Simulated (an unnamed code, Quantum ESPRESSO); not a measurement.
# 1T-SrI2, 1 layer in an electric field, part 2 of 6

Aim: how 1T-SrI2, 1 layer screens a field along its normal, and what the field does to its bands.

Quantum ESPRESSO 7.5; plane-wave DFT, PBE, GBRV ultrasoft pseudopotentials; geometry and cross-check by the unnamed code with PAW datasets.

So far: Set-up; Relaxation with the unnamed code.

### Step 3. SCF with pw.x: no field

The zero-field run is the reference. tefield and dipfield are on already, so that all runs share k-points and boundary.

Level of this step: plane-wave DFT, PBE, GBRV ultrasoft pseudopotentials (Quantum ESPRESSO 7.5).

File f0.in:

```
&control
  prefix = 'f0'
  outdir = './out'
  pseudo_dir = './pseudo'
  calculation = 'scf'
  tprnfor = .true.
  tefield = .true.
  dipfield = .true.
/
&system
  ibrav = 0
  nat = 3
  ntyp = 2
  ecutwfc = 40
  ecutrho = 200
  occupations = 'smearing'
  smearing = 'fd'
  degauss = 0.004
  edir = 3
  emaxpos = 0.97
  eopreg = 0.04
  eamp = 0.0
/
&electrons
  conv_thr = 1e-09
  mixing_beta = 0.4
  electron_maxstep = 120
  mixing_mode = 'plain'
/
ATOMIC_SPECIES
  I   126.9045  i_pbe_v1.uspp.F.UPF
  Sr  87.6200  sr_pbe_v1.uspp.F.UPF
CELL_PARAMETERS angstrom
  4.83498681517609 -0.00000000000000 0.00000000000000
  -2.41749340758804 4.18722140890531 -0.00000000000000
  0.00000000000000 0.00000000000000 20.91236221170000
ATOMIC_POSITIONS crystal
  I   0.666666666667 0.333333333333 0.414486425974
  Sr  0.000000000000 0.000000000000 0.500000029261
  I   0.333333333333 0.666666666667 0.585513544764
K_POINTS automatic
  6 6 1 0 0 0
```

The run is started by

```sh
$ OMP_NUM_THREADS=1 mpirun -n 4 pw.x -nk 2 -in f0.in > f0.out
```

Output:

```text
Program PWSCF v.7.5 starts
[citation notice left out]

     Parallel version (MPI & OpenMP), running on       4 processor cores
     Number of MPI processes:                 4
     Threads/MPI process:                     1

     MPI processes distributed on     1 nodes
[...]
Current dimensions of program PWSCF are:
     Max number of different atomic species (ntypx) = 10
     Max number of k-points (npk) =  40000
     Max angular momentum in pseudopotentials (lmaxx) =  4
     Presently no symmetry can be used with electric field

     K-points division:     npool     =       2
     R & G space division:  proc/nbgrp/npool/nimage =       2
     Subspace diagonalization in iterative solution of the eigenvalue problem:
     a serial algorithm will be used

     Parallelization info
     --------------------
     sticks:   dense  smooth     PW     G-vecs:    dense   smooth      PW
     Min         579     462    141                68313    48862    8315
     Max         580     463    142                68322    48869    8328
     Sum        1159     925    283               136635    97731   16643

     Using Slab Decomposition

     bravais-lattice index     =            0
     lattice parameter (alat)  =       9.1368  a.u.
     unit-cell volume          =    2857.0702 (a.u.)^3
     number of atoms/cell      =            3
     number of atomic types    =            2
     number of electrons       =        24.00
     number of Kohn-Sham states=           16
     kinetic-energy cutoff     =      40.0000  Ry
     charge density cutoff     =     200.0000  Ry
     scf convergence threshold =      1.0E-09
     mixing beta               =       0.4000
     number of iterations used =            8  plain     mixing
     Exchange-correlation= SLA  PW   PBE  PBE
                           (   1   4   3   4   0   0   0)

     celldm(1)=   9.136801  celldm(2)=   0.000000  celldm(3)=   0.000000
     celldm(4)=   0.000000  celldm(5)=   0.000000  celldm(6)=   0.000000

     crystal axes: (cart. coord. in units of alat)
               a(1) = (   1.000000  -0.000000   0.000000 )
               a(2) = (  -0.500000   0.866025  -0.000000 )
               a(3) = (   0.000000   0.000000   4.325216 )

     reciprocal axes: (cart. coord. in units 2 pi/alat)
               b(1) = (  1.000000  0.577350 -0.000000 )
               b(2) = (  0.000000  1.154701 -0.000000 )
               b(3) = (  0.000000  0.000000  0.231202 )

     PseudoPot. # 1 for I  read from file:
     ./pseudo/i_pbe_v1.uspp.F.UPF
     Pseudo is Ultrasoft + core correction, Zval =  7.0
     Generated by new atomic code, or converted to UPF format
     Using radial grid of  893 points,  6 beta functions with:
                l(1) =   0
                l(2) =   0
                l(3) =   1
                l(4) =   1
                l(5) =   2
                l(6) =   2
     Q(r) pseudized with  8 coefficients,  rinner =    1.500   1.500   1.500
                                                       1.500   1.500

     PseudoPot. # 2 for Sr read from file:
     ./pseudo/sr_pbe_v1.uspp.F.UPF
     Pseudo is Ultrasoft + core correction, Zval = 10.0
     Generated by new atomic code, or converted to UPF format
     Using radial grid of  883 points,  6 beta functions with:
                l(1) =   0
                l(2) =   0
                l(3) =   1
                l(4) =   1
                l(5) =   2
                l(6) =   2
     Q(r) pseudized with  6 coefficients,  rinner =    1.400   1.400   1.400
                                                       1.400   1.400

     atomic species   valence    mass     pseudopotential
     I                 7.00   126.90450     I ( 1.00)
     Sr               10.00    87.62000     Sr( 1.00)

     No symmetry found

   Cartesian axes

     site n.     atom                  positions (alat units)
         1        I      tau(   1) = (   0.5000000   0.2886751   1.7927433  )
         2        Sr     tau(   2) = (   0.0000000   0.0000000   2.1626081  )
         3        I      tau(   3) = (  -0.0000000   0.5773503   2.5324725  )

     number of k points=    20  Fermi-Dirac smearing, width (Ry)=  0.0040
                       cart. coord. in units 2pi/alat
        k(    1) = (   0.0000000   0.0000000   0.0000000), wk =   0.0555556
        k(    2) = (   0.0000000   0.1924501   0.0000000), wk =   0.1111111
        k(    3) = (   0.0000000   0.3849002   0.0000000), wk =   0.1111111
        k(    4) = (   0.0000000  -0.5773503   0.0000000), wk =   0.0555556
        k(    5) = (   0.1666667   0.0962250   0.0000000), wk =   0.1111111
        k(    6) = (   0.1666667   0.2886751   0.0000000), wk =   0.1111111
        k(    7) = (   0.1666667   0.4811252   0.0000000), wk =   0.1111111
        k(    8) = (   0.1666667  -0.4811252   0.0000000), wk =   0.1111111
        k(    9) = (   0.1666667  -0.2886751   0.0000000), wk =   0.1111111
        k(   10) = (   0.1666667  -0.0962250   0.0000000), wk =   0.1111111
[...]
k(   20) = (  -0.5000000  -0.8660254   0.0000000), wk =   0.0555556

     Dense  grid:   136635 G-vectors     FFT dimensions: (  45,  45, 180)

     Smooth grid:    97731 G-vectors     FFT dimensions: (  40,  40, 160)

     Check: negative core charge=   -0.000002

     Initial potential from superposition of free atoms

     starting charge      23.9661, renormalised to      24.0000

     negative rho (up, down):  6.334E-02 0.000E+00

     Adding external electric field

     Computed dipole along edir(3) :
        Dipole               -0.0000 Ry au,         -0.0000 Debye
        Dipole field         -0.0000 Ry au,

        Potential amp.        0.0000 Ry
        Total length         37.9379 bohr

     Starting wfcs are   21 randomized atomic wfcs

     Self-consistent Calculation

     iteration #  1     ecut=    40.00 Ry     beta= 0.40
     Davidson diagonalization with overlap
     ethr =  1.00E-02,  avg # of iterations =  3.0

     Threshold (ethr) on eigenvalues was too large:
     Diagonalizing with lowered threshold

     Davidson diagonalization with overlap
     ethr =  3.11E-04,  avg # of iterations =  3.2

     negative rho (up, down):  6.391E-02 0.000E+00

     Adding external electric field

     Computed dipole along edir(3) :
        Dipole               -0.0000 Ry au,         -0.0001 Debye
        Dipole field         -0.0000 Ry au,

        Potential amp.        0.0000 Ry
        Total length         37.9379 bohr

     total energy              =    -201.81937285 Ry
     estimated scf accuracy    <       0.07076765 Ry

     iteration #  2     ecut=    40.00 Ry     beta= 0.40
[...]
negative rho (up, down):  6.477E-02 0.000E+00

[...]
Dipole                0.0000 Ry au,          0.0001 Debye
[...]
total energy              =    -201.82620937 Ry
     estimated scf accuracy    <       0.00937965 Ry

     iteration #  3     ecut=    40.00 Ry     beta= 0.40
[...]
negative rho (up, down):  6.531E-02 0.000E+00

[...]
Dipole               -0.0000 Ry au,         -0.0000 Debye
[...]
total energy              =    -201.82805859 Ry
     estimated scf accuracy    <       0.00136879 Ry

     iteration #  4     ecut=    40.00 Ry     beta= 0.40
[...]
negative rho (up, down):  6.571E-02 0.000E+00

[...]
Dipole                0.0001 Ry au,          0.0002 Debye
[...]
total energy              =    -201.82829464 Ry
     estimated scf accuracy    <       0.00031020 Ry

     iteration #  5     ecut=    40.00 Ry     beta= 0.40
[...]
negative rho (up, down):  6.566E-02 0.000E+00

[...]
Dipole               -0.0000 Ry au,         -0.0001 Debye
[...]
total energy              =    -201.82833410 Ry
     estimated scf accuracy    <       0.00001331 Ry

     iteration #  6     ecut=    40.00 Ry     beta= 0.40
[...]
negative rho (up, down):  6.561E-02 0.000E+00

[...]
Dipole                0.0001 Ry au,          0.0002 Debye
[...]
total energy              =    -201.82834161 Ry
     estimated scf accuracy    <       0.00000271 Ry

     iteration #  7     ecut=    40.00 Ry     beta= 0.40
[...]
negative rho (up, down):  6.561E-02 0.000E+00

[...]
Dipole               -0.0001 Ry au,         -0.0001 Debye
[...]
total energy              =    -201.82834243 Ry
     estimated scf accuracy    <       0.00000027 Ry

     iteration #  8     ecut=    40.00 Ry     beta= 0.40
[...]
negative rho (up, down):  6.561E-02 0.000E+00

[...]
Dipole                0.0000 Ry au,          0.0000 Debye
[...]
total energy              =    -201.82834246 Ry
     estimated scf accuracy    <       0.00000011 Ry

     iteration #  9     ecut=    40.00 Ry     beta= 0.40
[...]
negative rho (up, down):  6.561E-02 0.000E+00

[...]
Dipole                0.0000 Ry au,          0.0000 Debye
[...]
total energy              =    -201.82834247 Ry
     estimated scf accuracy    <       0.00000001 Ry

     iteration # 10     ecut=    40.00 Ry     beta= 0.40
[...]
negative rho (up, down):  6.561E-02 0.000E+00

[...]
Dipole               -0.0000 Ry au,         -0.0000 Debye
[...]
total energy              =    -201.82834247 Ry
     estimated scf accuracy    <          1.2E-09 Ry

     iteration # 11     ecut=    40.00 Ry     beta= 0.40
[...]
negative rho (up, down):  6.561E-02 0.000E+00

[...]
Dipole                0.0000 Ry au,          0.0000 Debye
[...]
End of self-consistent calculation

          k = 0.0000 0.0000 0.0000 ( 12133 PWs)   bands (ev):

   -37.7641 -19.8190 -19.7451 -19.7451 -14.6670 -14.3857  -5.3819  -4.6097
    -4.6097  -4.0839  -3.9791  -3.9791   0.5511   1.1829   1.1829   1.6068

          k = 0.0000 0.1925 0.0000 ( 12184 PWs)   bands (ev):

   -37.7636 -19.8113 -19.7672 -19.7487 -14.6039 -14.3972  -5.2997  -4.8409
    -4.5974  -4.3553  -4.0911  -3.9908   0.8126   1.3007   1.4765   1.6398

          k = 0.0000 0.3849 0.0000 ( 12226 PWs)   bands (ev):

   -37.7625 -19.8137 -19.7921 -19.7557 -14.4893 -14.4070  -5.3941  -5.0609
    -4.6163  -4.5649  -4.3039  -4.1144   0.5075   1.8325   2.0912   2.1083

          k = 0.0000-0.5774 0.0000 ( 12242 PWs)   bands (ev):

   -37.7620 -19.8339 -19.7851 -19.7592 -14.4662 -14.3766  -5.6040  -5.0931
    -4.5266  -4.4251  -4.4227  -4.3601   0.3698   1.9507   2.1523   2.5046

          k = 0.1667 0.0962 0.0000 ( 12184 PWs)   bands (ev):

   -37.7636 -19.8113 -19.7672 -19.7487 -14.6039 -14.3972  -5.2997  -4.8409
    -4.5974  -4.3553  -4.0911  -3.9908   0.8126   1.3007   1.4765   1.6397

          k = 0.1667 0.2887 0.0000 ( 12191 PWs)   bands (ev):

   -37.7628 -19.7999 -19.7954 -19.7578 -14.5102 -14.4124  -5.2759  -5.0016
    -4.6446  -4.6158  -4.3026  -4.0393   0.9870   1.2091   1.8553   2.2356

[...]
the Fermi energy is    -1.8103 ev

!    total energy              =    -201.82834248 Ry
     estimated scf accuracy    <          1.5E-10 Ry
     smearing contrib. (-TS)   =       0.00000000 Ry
     internal energy E=F+TS    =    -201.82834248 Ry

     The total energy is F=E-TS. E is the sum of the following terms:
     one-electron contribution =    -396.85053023 Ry
     hartree contribution      =     200.31626853 Ry
     xc contribution           =    -115.11322120 Ry
     ewald contribution        =     109.81914042 Ry
     electric field correction =       0.00000000 Ry

     convergence has been achieved in  11 iterations

     negative rho (up, down):  6.561E-02 0.000E+00

     Forces acting on atoms (cartesian axes, Ry/au):

     atom    1 type  1   force =    -0.00000009   -0.00000001   -0.00016548
     atom    2 type  2   force =     0.00000000   -0.00000003   -0.00000017
     atom    3 type  1   force =     0.00000008    0.00000004    0.00016564

     Total force =     0.000234     Total SCF correction =     0.000007

[...]
=------------------------------------------------------------------------------=
   JOB DONE.
=------------------------------------------------------------------------------=
[key lines of the parts left out:]
Dipole field          0.0000 Ry au,
```

This step gave:

* free energy: -2746.0145 eV
* Fermi energy: -1.810 eV
* dipole along the normal: 0 e·Å
* valence top, on the run's zero: -3.979 eV
* conduction bottom, on the run's zero: 0.3698 eV
* gap by band count: 4.349 eV

The run needed 11 iterations to bring the estimated error under 1e-09 Ry.

### Step 4. Electrostatic potential

The vacuum level is read from the electrostatic potential (plot_num = 11), averaged over planes.

File f0.pot.in:

```
&inputpp
  prefix = 'f0'
  outdir = './out'
  filplot = 'f0.pot.dat'
  plot_num = 11
/
```

The run is started by

```sh
$ OMP_NUM_THREADS=1 mpirun -n 4 pp.x -in f0.pot.in > f0.pot.out
```

Numbers from this step:

```
slope of the potential above                                          : 1.66e-5 eV/Å
upper vacuum line continued to the top atoms, over the valence top    : 6.902 eV
slope of the potential below                                          : -1.23e-5 eV/Å
lower vacuum line continued to the bottom atoms, over the valence top : 6.903 eV
vacuum level at the upper face over the valence top of the mesh       : 6.903 eV
vacuum level at the lower face over the valence top of the mesh       : 6.903 eV
```

The vacuum is flat to 0.1 meV/Å, so its level is well defined. Inside the slab the curve depends on the local part of the pseudopotentials; only the vacuum level has a meaning of its own.

[end of part 2 of 6]

[Logs are printed without paths, hosts, clocks, repeated set-up lines and the standing remarks that a program may print on its own settings, such as how far it seeks lower states.]

[Hosts, paths, dates, database ids (printed as entryN), source tags and the programs' standing remarks are cut or masked in the printed files.]

[Maps of the electrostatic potential energy from the unnamed code leave out the sawtooth potential of an applied field or a dipole correction, so their vacuum need not be flat; planar profiles and work functions include it.]
